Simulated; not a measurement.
**The perfect SiC wire along [100], 6 atoms a period, H-terminated**

Aim: is the SiC wire along [100], 6 atoms a period, H-terminated a metal or a semiconductor?

Main program and level: unnamed code; DFT PBE, plane waves, PAW; relaxation of a wire's period, in the first sound run; inputs show where later runs differ.

### 1. Starting point

The cell holds 16 atoms: 3 Si, 10 H and 3 C. Its edges and angles: a = 11.580 Å, b = 11.580 Å, c = 4.380 Å, α = 90.0°, β = 90.0°, γ = 90.0°. Vacuum lies along a and b. The structure's axis is c.

### 2. Relaxation of atoms and period

Band widths follow the bond lengths, so the wire is relaxed first. The atoms and the third cell vector are free; the box across stays fixed as vacuum. A Fermi-Dirac smearing is set since the result may be a metal. The pressure printed is a third of the stress's trace over the whole box, vacuum included; only the stress along the axis is relaxed.

input.yaml reads:

```yaml
crystal:
  lattice:
    - [11.58, 0.0, 0.0]
    - [0.0, 11.58, 0.0]
    - [0.0, 0.0, 4.38]
  atoms:
    - { symbol: Si, position: [0.444009698, 0.444009698, 0.0] }
    - { symbol: H, position: [0.594409724, 0.594409724, 0.102367054] }
    - { symbol: H, position: [0.37071912, 0.37071912, 0.193768241] }
    - { symbol: C, position: [0.538569283, 0.538569283, 0.25] }
    - { symbol: H, position: [0.37071912, 0.706419447, 0.306231759] }
    - { symbol: H, position: [0.706419447, 0.37071912, 0.306231759] }
    - { symbol: Si, position: [0.444009698, 0.633128869, 0.5] }
    - { symbol: Si, position: [0.633128869, 0.444009698, 0.5] }
    - { symbol: H, position: [0.293609672, 0.482728843, 0.602367054] }
    - { symbol: H, position: [0.482728843, 0.293609672, 0.602367054] }
    - { symbol: H, position: [0.517300276, 0.706419447, 0.693768241] }
    - { symbol: H, position: [0.706419447, 0.517300276, 0.693768241] }
    - { symbol: C, position: [0.349450112, 0.538569283, 0.75] }
    - { symbol: C, position: [0.538569283, 0.349450112, 0.75] }
    - { symbol: H, position: [0.293609672, 0.594409724, 0.897632946] }
    - { symbol: H, position: [0.594409724, 0.293609672, 0.897632946] }
kpoints:
  mp_grid: { grid: [1, 1, 19] }
scf:
  occupations: { method: fermi_dirac, width: 0.05 }
hamiltonian:
  xc: pbe
relax:
  cell: { fix: [a, b, alpha, beta, gamma] }
  max_steps: 60
```

Launch:

```
dft run input.yaml --threads 4 --pin off --max-ram 16384MiB --backend cpu --events-out ev --progress --plain --runs-dir out
```

Numbers of over 12 decimals in the logs are rounded to 6 here.

What it wrote:

```text
Engine: dft, aarch64-unknown-linux-gnu
Pseudopotentials: kind: paw
Pseudopotential: Si, paw, valence charge 4, recommended cutoff 420 eV (normal), Si.paw
Pseudopotential: H, paw, valence charge 1, recommended cutoff 420 eV (normal), H.paw
Pseudopotential: C, paw, valence charge 4, recommended cutoff 420 eV (normal), C.paw
Functional definition: PBE
  parameter kappa = 0.804
  parameter beta = 0.066725
  exchange = pbe_x(kappa = kappa, mu = beta*pi^2/3)
  correlation = pbe_c(beta = beta)
Crystal: 16 atoms, lattice volume = 587.342 Å³
Basis set: ecut = 420 eV, 11487 PW (Γ), exchange–correlation on 160×160×60 points (8 copies of the dense FFT grid, shifted against one another)
Bands: 33, of which v1, the nominal top of the filled ones, is band 17 counted from 1 (16 counted from 0)
Symmetry: 2 space group operations
Space group: Cm (ITA 8), of the structure as read, at distance tolerance 8.4e-5 Å
k-points: 10 of 19 (time reversal used)
Non-local potential: Si, projectors of the file, l = 0: 2, l = 1: 2, l = 2: 2
Non-local potential: H, projectors of the file, l = 0: 2, l = 1: 1
Non-local potential: C, projectors of the file, l = 0: 2, l = 1: 2, l = 2: 1
PAW form: soft (Blöchl's): semilocal exchange-correlation on the pseudo side does not see the compensation charge
PAW one-centre angular grid: Si, 110 points (default); XC on 64 Gauss nodes
PAW one-centre angular grid: H, 110 points (default); XC on 64 Gauss nodes
PAW one-centre angular grid: C, 110 points (default); XC on 64 Gauss nodes
Initial density: superposition of atomic densities (neutral atoms: chi_scale 0, normalization atom), corrected by the library's trained network
Initial wavefunctions: pseudopotential atomic-orbital guess
Functional: x = pbe(κ = 0.804, μ = 0.219515), c = pbe(β = 0.066725)
SCF iter   1: F=—  HF=-2820.650335 eV  |F-HF|=—  |Δ(HF+E_count)|=         —  Δρ=2.34e-3  dr2=4.01e-2  ethr=1.77e-3  ⟨swp⟩=8.3  Hψ=2208  notcnv=0  defer=14
preconditioner: auto → Resta (q_TF=auto, 1.697 Å⁻¹)  ε∞=1.6  [insulator: Δε(μ)=5.217 eV  Ē_g=11.424 eV  σ=0.050 eV  W_gap=1.00  n_scr=46 (ndim 8)  ℏωp=8.9 eV  f_vac=0.662  D(μ)=0.00/eV (n_scr^D=0)  ε∞_Penn≈1.6  vacuum switching on, ρ_ref=9.5e-3 e/Å³]
SCF iter   2: F=—  HF=-2820.649993 eV  |F-HF|=—  |Δ(HF+E_count)|=   3.42e-4  Δρ=9.19e-4  dr2=4.73e-3  ethr=1.18e-4  ⟨swp⟩=2.1  Hψ=584  notcnv=0  defer=110
SCF iter   3: F=—  HF=-2820.652237 eV  |F-HF|=—  |Δ(HF+E_count)|=   2.24e-3  Δρ=4.04e-4  dr2=7.48e-4  ethr=1.39e-5  ⟨swp⟩=2.0  Hψ=423  notcnv=0  defer=110
SCF iter   4: F=—  HF=-2820.653387 eV  |F-HF|=—  |Δ(HF+E_count)|=   1.15e-3  Δρ=9.54e-5  dr2=4.51e-5  ethr=2.20e-6  ⟨swp⟩=2.0  Hψ=430  notcnv=0  defer=110
SCF iter   5: F=—  HF=-2820.653464 eV  |F-HF|=—  |Δ(HF+E_count)|=   7.65e-5  Δρ=2.96e-5  dr2=4.96e-6  ethr=1.33e-7  ⟨swp⟩=2.0  Hψ=478  notcnv=0  defer=110
SCF iter   6: F=—  HF=-2820.653469 eV  |F-HF|=—  |Δ(HF+E_count)|=   5.34e-6  Δρ=1.09e-5  dr2=9.51e-7  ethr=1.46e-8  ⟨swp⟩=2.0  Hψ=388  notcnv=0  defer=110
SCF iter   7: F=-2820.653469 eV  HF=-2820.653469 eV  |F-HF|=2.41e-7  |Δ(HF+E_count)|=   8.69e-8  Δρ=2.81e-6  dr2=3.63e-8  ethr=2.94e-10  ⟨swp⟩=4.0  Hψ=1146  notcnv=0
SCF 1 converged in 7 iterations: F = -2820.653469 eV  dr2 = 3.63e-8
  greatest PAW one-centre occupation: 0.643 electrons in one spin orbital (limit 2), on the C atom at site 13 (counted from 0), in its partial waves of l = 0
relax step   1: F+E_penalty+E_count = -2820.65346931 eV  Δ(F+E_penalty+E_count) = +0.000e0 eV  max|allowed force component| = 7.316e-1 eV/Å  Δτ_max = 0.0000 Å  P = +0.041 GPa  Ω = 587.342 Å³  fix = [a, b, alpha, beta, gamma]  reactions: a -0.089, b -0.089 GPa; alpha -0.043, beta -0.043, gamma +0.092 GPa/rad  (7 SCF iters, dr2 threshold 1.00e-7 eV, accepted)
Crystal: 16 atoms, lattice volume = 599.856 Å³
Basis set: ecut = 420 eV, 11791 PW (Γ), exchange–correlation on 160×160×60 points (8 copies of the dense FFT grid, shifted against one another)
Initial density: handed on by an earlier stage of this run
Initial wavefunctions: those handed on with the density
iter 1 solved again at ethr=2.89e-4 eV; its pass at ethr=3.10e-3 eV (dr2=9.82e-2 eV) is discarded
SCF iter   1: F=—  HF=-2820.803024 eV  |F-HF|=—  |Δ(HF+E_count)|=         —  Δρ=5.35e-3  dr2=1.08e-1  ethr=2.89e-4  ⟨swp⟩=3.0  Hψ=1841  notcnv=0
preconditioner: auto → Resta (q_TF=auto, 1.691 Å⁻¹)  ε∞=1.6  [insulator: Δε(μ)=5.451 eV  Ē_g=11.446 eV  σ=0.050 eV  W_gap=1.00  n_scr=46 (ndim 8)  ℏωp=8.8 eV  f_vac=0.671  D(μ)=0.00/eV (n_scr^D=0)  ε∞_Penn≈1.6  vacuum switching on, ρ_ref=9.5e-3 e/Å³]
SCF iter   2: F=—  HF=-2820.782622 eV  |F-HF|=—  |Δ(HF+E_count)|=   2.04e-2  Δρ=2.30e-3  dr2=1.74e-2  ethr=2.89e-4  ⟨swp⟩=2.7  Hψ=638  notcnv=0
SCF iter   3: F=—  HF=-2820.782153 eV  |F-HF|=—  |Δ(HF+E_count)|=   4.69e-4  Δρ=7.16e-4  dr2=2.71e-3  ethr=5.12e-5  ⟨swp⟩=2.7  Hψ=640  notcnv=0
SCF iter   4: F=—  HF=-2820.781749 eV  |F-HF|=—  |Δ(HF+E_count)|=   4.04e-4  Δρ=1.57e-4  dr2=8.78e-5  ethr=7.98e-6  ⟨swp⟩=2.0  Hψ=483  notcnv=0
SCF iter   5: F=—  HF=-2820.781780 eV  |F-HF|=—  |Δ(HF+E_count)|=   3.10e-5  Δρ=2.73e-5  dr2=5.15e-6  ethr=2.58e-7  ⟨swp⟩=2.6  Hψ=507  notcnv=0
SCF iter   6: F=-2820.781781 eV  HF=-2820.781782 eV  |F-HF|=4.46e-7  |Δ(HF+E_count)|=   1.42e-6  Δρ=1.00e-5  dr2=9.18e-7  ethr=4.71e-9  ⟨swp⟩=5.1  Hψ=988  notcnv=0
SCF 2 converged in 6 iterations: F = -2820.781781 eV  dr2 = 9.18e-7
  greatest PAW one-centre occupation: 0.646 electrons in one spin orbital (limit 2), on the C atom at site 13 (counted from 0), in its partial waves of l = 0
relax step   2: F+E_penalty+E_count = -2820.78178107 eV  Δ(F+E_penalty+E_count) = -1.283e-1 eV  max|allowed force component| = 4.234e-1 eV/Å  Δτ_max = 0.0948 Å  P = -0.003 GPa  Ω = 599.856 Å³  energy of the carried Pulay correction = -5.012e-3 eV  fix = [a, b, alpha, beta, gamma]  reactions: a -0.105, b -0.105 GPa; alpha -0.004, beta -0.004, gamma -0.078 GPa/rad  (6 SCF iters, dr2 threshold 1.60e-6 eV, accepted)
Crystal: 16 atoms, lattice volume = 610.081 Å³
Basis set: ecut = 420 eV, 11935 PW (Γ), exchange–correlation on 160×160×60 points (8 copies of the dense FFT grid, shifted against one another)
iter 1 solved again at ethr=1.15e-4 eV; its pass at ethr=3.10e-3 eV (dr2=3.93e-2 eV) is discarded
SCF iter   1: F=—  HF=-2820.815567 eV  |F-HF|=—  |Δ(HF+E_count)|=         —  Δρ=3.39e-3  dr2=4.19e-2  ethr=1.15e-4  ⟨swp⟩=3.0  Hψ=1709  notcnv=0
[...]
relax step   8: F+E_penalty+E_count = -2820.83683611 eV  Δ(F+E_penalty+E_count) = -2.182e-2 eV  max|allowed force component| = 7.783e-3 eV/Å  Δτ_max = 0.0000 Å  P = +0.023 GPa  Ω = 622.602 Å³  fix = [a, b, alpha, beta, gamma]  reactions: a -0.004, b -0.004 GPa; alpha +0.002, beta +0.002, gamma -0.001 GPa/rad  stress off target by 7.70e-2 GPa on what of the cell is left free  SCF on the basis re-selected at this cell (its energy is not comparable with the rows above)  (7 SCF iters)
relax step   9: F+E_penalty+E_count = -2820.83594522 eV  Δ(F+E_penalty+E_count) = +8.909e-4 eV  max|allowed force component| = 1.782e-2 eV/Å  Δτ_max = 0.0229 Å  P = +0.006 GPa  Ω = 628.524 Å³  energy of the carried Pulay correction = -2.354e-3 eV  fix = [a, b, alpha, beta, gamma]  reactions: a +0.006, b +0.006 GPa; alpha +0.002, beta +0.002, gamma +0.007 GPa/rad  (7 SCF iters, dr2 threshold 1.48e-8 eV, accepted)
relax step  10: F+E_penalty+E_count = -2820.83589146 eV  Δ(F+E_penalty+E_count) = +5.376e-5 eV  max|allowed force component| = 1.413e-2 eV/Å  Δτ_max = 0.0055 Å  P = -0.001 GPa  Ω = 628.869 Å³  energy of the carried Pulay correction = -2.494e-3 eV  fix = [a, b, alpha, beta, gamma]  reactions: a +0.000, b +0.000 GPa; alpha -0.001, beta -0.001, gamma +0.001 GPa/rad  (6 SCF iters, dr2 threshold 1.99e-8 eV, accepted)
relax step  11: F+E_penalty+E_count = -2820.83598500 eV  Δ(F+E_penalty+E_count) = -9.355e-5 eV  max|allowed force component| = 2.483e-3 eV/Å  Δτ_max = 0.0019 Å  P = -0.000 GPa  Ω = 628.728 Å³  energy of the carried Pulay correction = -2.437e-3 eV  fix = [a, b, alpha, beta, gamma]  reactions: a +0.000, b +0.000 GPa; alpha -0.000, beta -0.000, gamma -0.001 GPa/rad  (5 SCF iters, dr2 threshold 1.25e-8 eV, accepted)
iter 1 solved again at ethr=2.43e-6 eV; its pass at ethr=3.10e-3 eV (dr2=8.26e-4 eV) is discarded
SCF iter   1: F=—  HF=-2820.836547 eV  |F-HF|=—  |Δ(HF+E_count)|=         —  Δρ=5.22e-5  dr2=7.61e-7  ethr=2.43e-6  ⟨swp⟩=3.9  Hψ=3104  notcnv=0
eigensolver tolerance schedule: the retry pair's looser diagonalisation over-reported the residual by 1084.28 of it (diagonalisation noise at 5.67 of the residual, at the tolerance the schedule requests for it); recorded, not acted on — ethr = c·dr2/N_el stays at c = 1.0e-1
preconditioner: auto → Resta (q_TF=auto, 1.678 Å⁻¹)  ε∞=1.6  [insulator: Δε(μ)=5.410 eV  Ē_g=11.440 eV  σ=0.050 eV  W_gap=1.00  n_scr=46 (ndim 8)  ℏωp=8.6 eV  f_vac=0.672  D(μ)=0.00/eV (n_scr^D=0)  ε∞_Penn≈1.6  vacuum switching on, ρ_ref=9.5e-3 e/Å³]
SCF iter   2: F=—  HF=-2820.837770 eV  |F-HF|=—  |Δ(HF+E_count)|=   1.22e-3  Δρ=2.62e-5  dr2=1.81e-7  ethr=2.24e-9  ⟨swp⟩=3.0  Hψ=607  notcnv=0
SCF iter   3: F=—  HF=-2820.838419 eV  |F-HF|=—  |Δ(HF+E_count)|=   6.49e-4  Δρ=4.36e-6  dr2=3.92e-8  ethr=5.32e-10  ⟨swp⟩=3.2  Hψ=730  notcnv=0
SCF iter   4: F=—  HF=-2820.838452 eV  |F-HF|=—  |Δ(HF+E_count)|=   3.30e-5  Δρ=1.02e-6  dr2=3.27e-9  ethr=1.15e-10  ⟨swp⟩=2.0  Hψ=483  notcnv=0
SCF iter   5: F=—  HF=-2820.838455 eV  |F-HF|=—  |Δ(HF+E_count)|=   2.65e-6  Δρ=2.17e-7  dr2=2.85e-10  ethr=9.61e-12  ⟨swp⟩=2.0  Hψ=481  notcnv=0
SCF iter   6: F=-2820.838455 eV  HF=-2820.838455 eV  |F-HF|=4.37e-10  |Δ(HF+E_count)|=   1.74e-7  Δρ=5.71e-8  dr2=2.89e-11  ethr=1.00e-12  ⟨swp⟩=5.0  Hψ=991  notcnv=0
SCF 12 converged in 6 iterations: F = -2820.838455 eV  dr2 = 2.89e-11
relax step  12: F+E_penalty+E_count = -2820.83845504 eV  Δ(F+E_penalty+E_count) = -2.470e-3 eV  max|allowed force component| = 2.401e-3 eV/Å  Δτ_max = 0.0000 Å  P = +0.001 GPa  Ω = 628.728 Å³  fix = [a, b, alpha, beta, gamma]  reactions: a -0.000, b -0.000 GPa; alpha +0.000, beta +0.000, gamma -0.001 GPa/rad  stress off target by 4.19e-3 GPa on what of the cell is left free  SCF on the basis re-selected at this cell (its energy is not comparable with the rows above)  (6 SCF iters)
basis re-selected at this cell: Δ(F+E_penalty+E_count) = -2.470e-3 eV, ΔP = +0.001 GPa vs the last step (what re-selecting the basis moved, of the pressure what is left beyond the Pulay correction that the steps carried, after the strain that the cell walked since its last selection, with what the two solves' SCF thresholds leave and, on support functions, any second-order correction that the steps lacked; it is no m [...]
SCF converged after 6 iterations
Free energy (F): -2820.838455 eV
Harris-Foulkes:  -2820.838455 eV  (|F-HF|=4.37e-10)
Internal energy: -2820.838455 eV  (E = F + TS)
E sigma→0 (E₀):  -2820.838455 eV
Fermi energy:    -2.208286 eV
--- Per-component energies (eV) ---
  E_band       = -304.007209
  E_kinetic    = 534.931502
  E_local      = -4280.376187  (includes V_loc(G=0)·N_el)
  E_nonlocal   = 173.582057
  E_hartree    = 1869.704289
  E_xc         = -401.284886
  E_vxc        = -436.592826  (∫ρ·V_xc dr)
  E_paw        = -1842.229571  (= ΣΔE_a)
  E_vpaw       = -34.947328  (= ΣTr[D̂ρ^β])
  E_aug_tail   = -0.012980  (compensation charges beyond the density's cutoff)
  E_ewald      = 1124.847321
  E_smearing   = -0.000000  (= −TS)
  E_closure    = -0.000000  (closes the sum)
  Σ components = -2820.838455   (vs F -2820.838455, Δ=0.00e0)
--- Forces (eV/Å), atoms counted from 1 ---
  atom   1  Si     0.00206542     0.00206542    -0.00240094
  atom   2  H     -0.00063126    -0.00063126     0.00045978
  atom   3  H     -0.00100096    -0.00100096     0.00041528
  atom   4  C      0.00011346     0.00011346     0.00018731
  atom   5  H     -0.00007212     0.00024839     0.00014171
  atom   6  H      0.00024839    -0.00007212     0.00014171
  atom   7  Si     0.00075688    -0.00109836     0.00006057
  atom   8  Si    -0.00109836     0.00075688     0.00006057
  atom   9  H      0.00082179     0.00033127     0.00076912
  atom  10  H      0.00033127     0.00082179     0.00076912
  atom  11  H     -0.00000763     0.00005210    -0.00016329
  atom  12  H      0.00005210    -0.00000763    -0.00016329
  atom  13  C     -0.00040071    -0.00107017     0.00009974
  atom  14  C     -0.00107017    -0.00040071     0.00009974
  atom  15  H      0.00015079    -0.00026082    -0.00023927
  atom  16  H     -0.00026082     0.00015079    -0.00023927
  max |Σ_I F_I| component: 1.90e-6 eV/Å
--- Stress (GPa, compression-positive) ---
       -0.000424       0.000552      -0.000031
        0.000552      -0.000424      -0.000031
       -0.000030      -0.000030       0.004193
  P = ⅓ Tr σ = 0.0011 GPa (0.011 kbar)
--- Relaxed structure (10 steps of the walk, 9 accepted, 2 SCFs on fresh bases) ---
  F+E_penalty+E_count = -2820.83845504 eV   max|allowed force component| = 2.401e-3 eV/Å   (the final SCF, on the basis selected at the relaxed cell)
  cell:  # Å, volume = 628.7281 Å³
    - [11.58, 0, 0]
    - [0, 11.58, 0]
    - [0, 0, 4.688628]
  atoms:
    - { symbol: Si, position: [0.445246, 0.445246, -0.00599411] }
    - { symbol: H, position: [0.589292, 0.589292, 0.135618] }
    - { symbol: H, position: [0.366535, 0.366535, 0.159116] }
    - { symbol: C, position: [0.532024, 0.532024, 0.260471] }
    - { symbol: H, position: [0.363024, 0.703492, 0.318404] }
    - { symbol: H, position: [0.703492, 0.363024, 0.318404] }
    - { symbol: Si, position: [0.441383, 0.629154, 0.494877] }
    - { symbol: Si, position: [0.629154, 0.441383, 0.494877] }
    - { symbol: H, position: [0.295017, 0.485747, 0.636600] }
    - { symbol: H, position: [0.485747, 0.295017, 0.636600] }
    - { symbol: H, position: [0.519860, 0.709480, 0.654397] }
    - { symbol: H, position: [0.709480, 0.519860, 0.654397] }
    - { symbol: C, position: [0.354947, 0.541362, 0.757037] }
    - { symbol: C, position: [0.541362, 0.354947, 0.757037] }
    - { symbol: H, position: [0.301698, 0.599822, 0.887147] }
    - { symbol: H, position: [0.599822, 0.301698, 0.887147] }
```

Run time: 45 s. Hardware: 4 threads of Arm Neoverse V2, shared host; peak memory 0.91 GiB.

The steps of the relaxation:

```
step  energy less that of the first step (eV)  largest force component (eV/Å)  pressure (GPa)  volume (Å³)
   1                                   0.0000                          0.7316            0.04       587.34
   2                                  -0.1283                          0.4234            0.00       599.86
   3                                  -0.1542                          0.1319            0.00       610.08
   4                                  -0.1499                          0.3901            0.06       620.75
   5                                  -0.1610                          0.0366            0.01       615.63
   6                                  -0.1617                          0.0196           -0.01       621.79
   7                                  -0.1615                          0.0074           -0.01       622.60
  8*                                  -0.1834                          0.0078            0.02       622.60
   9                                  -0.1825                          0.0178            0.01       628.52
  10                                  -0.1824                          0.0141            0.00       628.87
  11                                  -0.1825                          0.0025            0.00       628.73
 12*                                  -0.1850                          0.0024            0.00       628.73
```

Relaxation steps marked * repeat the geometry before them on a plane-wave basis chosen anew for their cell, so energy and pressure can jump there. Relaxation step 4 was tried and not accepted.

The run keeps the 2 symmetry operations that it works with, so distortions that break them were not tested.

```
cell as run  before  after  change
      c (Å)   4.380  4.689  +7.0 %
```

The atoms that moved most (Å, along periodic axes as changes of fractional coordinates times the final cell, across vacuum about the mean position):

```
atom      dx      dy      dz  length
 H11   0.030   0.035  -0.185   0.190
 H12   0.035   0.030  -0.185   0.190
  H2  -0.059  -0.059   0.156   0.177
  H3  -0.048  -0.048  -0.162   0.176
  H9   0.016   0.035   0.161   0.165
 H10   0.035   0.016   0.161   0.165
 H15   0.094   0.063  -0.049   0.123
 H16   0.063   0.094  -0.049   0.123
```

This step gave:

```yaml
cell_length_along_the_wire: 4.689 Å
```

The cell's length comes to 4.689 Å with spin left out.

(Continued in part 2 of 3.)

[Logs are printed without paths, hosts, clocks, repeated set-up lines and the standing remarks that a program may print on its own settings, such as how far it seeks lower states.]

[Hosts, paths, dates, database ids (printed as entryN), source tags and the programs' standing remarks are cut or masked in the printed files.]
